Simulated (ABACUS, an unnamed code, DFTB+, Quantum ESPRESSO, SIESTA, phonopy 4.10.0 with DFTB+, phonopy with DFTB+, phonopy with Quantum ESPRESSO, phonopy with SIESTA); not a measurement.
# K3SeI (Pm-3m): zone-centre modes from displaced atoms, part 3 of 3

Wanted: relaxed cell and Γ modes of K3SeI (Pm-3m), from more than one program.

Quantum ESPRESSO 7.5; DFT PBEsol, scalar-relativistic, plane waves, PseudoDojo norm-conserving pseudopotentials (first level; the others are named where they enter).

So far, highest optical zone-centre mode (no LO-TO term) (cm⁻¹): step 6 (from forces to phonons, Quantum ESPRESSO PBEsol (own cell)) 197; step 9 (from forces to phonons, SIESTA PBEsol SZP (own cell)) 254.

The structure was built from a prototype and need not be the compound's stable phase.

## 12. Force constants by phonopy, DFTB+ GFN1-xTB

Level of this step: GFN1-xTB tight binding, periodic (phonopy 4.10.0 with DFTB+).

Input file phonons.py:

```python
import numpy as np
import phonopy

ph = phonopy.load('phonopy_disp.yaml', produce_fc=False, is_nac=False)
f = np.load('forces.npy')
ph.forces = f - f.mean(axis=1, keepdims=True)
ph.produce_force_constants()
ph.symmetrize_force_constants()
ph.run_qpoints([[0, 0, 0]])
print('THz', np.round(ph.qpoints.frequencies[0], 3))
ph.set_irreps([0, 0, 0], degeneracy_tolerance=0.05)
ph.show_irreps()
```

On the command line:

```bash
> python phonons.py
```

Output:

```text
THz [-1.332 -1.332 -1.332 -1.046 -1.046 -1.046 -0.     0.     0.     1.121
  1.121  1.121  4.194  4.194  4.194]

-------------------------------
  Irreducible representations
-------------------------------
q-point: [0. 0. 0.]
Point group: m-3m
Point group at q-point: m-3m

Original rotation matrices:

     1         2         3         4         5         6
 --------  --------  --------  --------  --------  --------
  1  0  0  -1  0  0   0 -1  0   0  1  0  -1  0  0   1  0  0
  0  1  0   0 -1  0   1  0  0  -1  0  0   0 -1  0   0  1  0
  0  0  1   0  0 -1   0  0  1   0  0 -1   0  0  1   0  0 -1

     7         8         9        10        11        12
 --------  --------  --------  --------  --------  --------
[...]
13        14        15        16        17        18
 --------  --------  --------  --------  --------  --------
[...]
37        38        39        40        41        42
[...]
43        44        45        46        47        48
[...]
Transformation matrix:

 1.000  0.000  0.000
 0.000  1.000  0.000
[...]
C2        sgd       C3        S6        C4        S4
[...]
C3        S6        C2        sgd       C3        S6
[...]
C4        S4        C3        S6        C4        S4
[...]
C3        S6        C2        sgd       C3        S6
 --------  --------  --------  --------  --------  --------
[...]
C2        sgd       C3        S6        C4        S4
 --------  --------  --------  --------  --------  --------
[...]
0  0 -1   0  0  1   0  0 -1   0  0  1   0  0 -1   0  0  1
  0 -1  0   0  1  0  -1  0  0   1  0  0   0  1  0   0 -1  0

Character table:

  1 (  -1.332): T2u
    ( 3,   0.0) ( 3, 180.0) ( 1, 180.0) ( 1,   0.0) ( 1, 180.0) ( 1,   0.0)
    ( 1, 180.0) ( 1,   0.0) ( 1, 180.0) ( 1,   0.0) ( 1,   0.0) ( 1, 180.0)
    ( 1, 180.0) ( 1,   0.0) ( 1,   0.0) ( 1, 180.0) ( 0,   0.0) ( 0,   0.0)
[...]
4 (  -1.046): T1u
[...]
7 (   0.000): T1u
[...]
10 (   1.121): T1u
[...]
13 (   4.194): T1u
[...]
( 0,   0.0) ( 0,   0.0) ( 1, 180.0) ( 1,   0.0) ( 0,   0.0) ( 0,   0.0)
    ( 1, 180.0) ( 1,   0.0) ( 0,   0.0) ( 0,   0.0) ( 1,   0.0) ( 1, 180.0)
```

Worked out from the results:

| Quantity | Value |
| --- | --- |
| highest optical zone-centre mode (no LO-TO term) | 139.9 cm⁻¹ |
| lowest optical zone-centre mode | -44.45 cm⁻¹ |

No LO-TO term; unit eigenvectors of the mass-weighted matrix. The modes at Γ (shares of kinetic energy by element, %) (negative means imaginary):

| mode | frequency (cm⁻¹) | symmetry | I % | Se % | K % |
| --- | --- | --- | --- | --- | --- |
| 1 | -44.5 | T2u | 0 | 0 | 100 |
| 2 | -44.5 | T2u | 0 | 0 | 100 |
| 3 | -44.5 | T2u | 0 | 0 | 100 |
| 4 | -34.9 | T1u | 52 | 3 | 45 |
| 5 | -34.9 | T1u | 52 | 3 | 45 |
| 6 | -34.9 | T1u | 52 | 3 | 45 |
| 7 | 0.0 | T1u | 39 | 24 | 36 |
| 8 | 0.0 | T1u | 39 | 24 | 36 |
| 9 | 0.0 | T1u | 39 | 24 | 36 |
| 10 | 37.4 | T1u | 8 | 48 | 44 |
| 11 | 37.4 | T1u | 8 | 48 | 44 |
| 12 | 37.4 | T1u | 8 | 48 | 44 |
| 13 | 139.9 | T1u | 0 | 25 | 75 |
| 14 | 139.9 | T1u | 0 | 25 | 75 |
| 15 | 139.9 | T1u | 0 | 25 | 75 |

Displacements in mode 3 (-44.5 cm⁻¹), the largest set to 1:
```
I1   0.00  0.00  0.00
Se2  0.00  0.00  0.00
K3   0.04 -0.10  0.00
K4  -0.04  0.00 -1.00
K5   0.00  0.10  1.00
```

Displacements in mode 4 (-34.9 cm⁻¹), the largest set to 1:
```
I1   0.20  0.06  0.87
Se2 -0.06 -0.02 -0.25
K3  -0.23 -0.07 -0.30
K4  -0.23 -0.02 -1.00
K5  -0.07 -0.07 -1.00
```

The highest optical mode goes from 197 cm⁻¹ in the first level to 140 cm⁻¹ in the same cell, which was relaxed with PBEsol and not with GFN1-xTB.

## 13. The two compared: Quantum ESPRESSO PBEsol PseudoDojo 78 (own cell) and DFTB+ GFN1-xTB

Numbers from this step:

| Property | Result |
| --- | --- |
| root-mean-square difference | 32.82 cm⁻¹ |
| largest difference | 57.02 cm⁻¹ |

Optical modes, paired by symmetry label. Frequencies side by side, by row:

| q (reciprocal lattice) | mode | Quantum ESPRESSO PBEsol PseudoDojo 78 (own cell) (cm⁻¹) | DFTB+ GFN1-xTB (cm⁻¹) |
| --- | --- | --- | --- |
| 0 0 0 | 1 | -38.57 | -34.89 |
| 0 0 0 | 2 | -38.57 | -34.89 |
| 0 0 0 | 3 | -38.57 | -34.89 |
| 0 0 0 | 4 | -25.53 | -44.45 |
| 0 0 0 | 5 | -25.53 | -44.45 |
| 0 0 0 | 6 | -25.53 | -44.45 |
| 0 0 0 | 10 | 63.61 | 37.4 |
| 0 0 0 | 11 | 63.61 | 37.4 |
| 0 0 0 | 12 | 63.61 | 37.4 |
| 0 0 0 | 13 | 196.9 | 139.9 |
| 0 0 0 | 14 | 196.9 | 139.9 |
| 0 0 0 | 15 | 196.9 | 139.9 |

The largest difference on the solved modes is 57.0 cm⁻¹, 29 % of the first level's highest frequency, on a mode that goes from 197 to 140 cm⁻¹.

## 14. The ladder

Results are set side by side.

Optical modes at the zone centre, no LO-TO term. Levels:

| level | volume (Å³/atom) | highest (cm⁻¹) | median (cm⁻¹) | lowest optical (cm⁻¹) | imaginary modes |
| --- | --- | --- | --- | --- | --- |
| Quantum ESPRESSO PBEsol PseudoDojo 78 (own cell) | 46.01 | 196.9 | 19 | -38.6 | 6 |
| SIESTA PBEsol SZP (own cell) | 43.83 | 254.2 | 42.4 | -93.2 | 3 |
| DFTB+ GFN1-xTB | 46.01 | 139.9 | 1.3 | -44.5 | 6 |

The highest mode spans 139.9 to 254.2 cm⁻¹ over the rows.

## 15. Outcome

```json
{"space group after relaxation": "Pm-3m", "highest and lowest optical mode, Quantum ESPRESSO PBEsol PseudoDojo 78 (own cell)": "197 and -39 cm⁻¹", "highest and lowest optical mode, SIESTA PBEsol SZP (own cell)": "254 and -93 cm⁻¹", "highest and lowest optical mode, DFTB+ GFN1-xTB": "140 and -44 cm⁻¹", "highest optical zone-centre mode (no LO-TO term) (first level)": "196.9 cm⁻¹"}
```

**Reading.** With Quantum ESPRESSO PBEsol the optical modes of K3SeI at the zone centre run from 39i to 197 cm⁻¹, so the structure is a saddle point at this level. Without the LO-TO term the highest polar mode is the transverse one. In the first level's cell, DFTB+ GFN1-xTB misses Quantum ESPRESSO PBEsol PseudoDojo 78 by 17 % of its highest frequency (root mean square). Each in its own relaxed cell, SIESTA PBEsol SZP misses Quantum ESPRESSO PBEsol PseudoDojo 78 by 27 % of its highest frequency (root mean square). SIESTA PBEsol SZP (own cell) and DFTB+ GFN1-xTB stand 35 % apart by the same measure. Imaginary modes count as negative numbers here; near zero a small change of the force constants moves a frequency far, so these shares overstate differences in soft modes and another measure could rank the levels otherwise. No phonons were obtained from ABACUS PBEsol. Every level has imaginary modes at the zone centre, so this structure is a saddle point. No LO-TO term was added to the displaced-cell results, so polar modes near Γ lack their splitting. Fitted and semiempirical models are trusted only near the systems that they were fitted to. These are harmonic frequencies at zero temperature: anharmonic shifts and linewidths and thermal expansion are left out. Spin-orbit coupling is left out, which can matter for the heavy elements here. The unnamed code's run uses PAW files made for PBE under another functional. The structure is a hypothetical one, built on a prototype.

Wall times in the study that this comes from, which may hold more runs than are used here (K3SeI, 5 atoms, k-mesh 4×4×4), all on 2 threads of Intel Xeon Platinum 8375C at 2.90GHz (Ice Lake), shared host:

| program | run | level | cutoff | basis | supercell | wall time |
| --- | --- | --- | --- | --- | --- | --- |
| unnamed code | SCF | PBEsol | 420 eV | – | – | 2.7 s |

[Host names and launcher messages were left out of these logs when they were recorded.]

[Logs are printed without paths, hosts, clocks, repeated set-up lines and the standing remarks that a program may print on its own settings, such as how far it seeks lower states.]

[Hosts, paths, dates, database ids (printed as entryN), source tags and the programs' standing remarks are cut or masked in the printed files.]
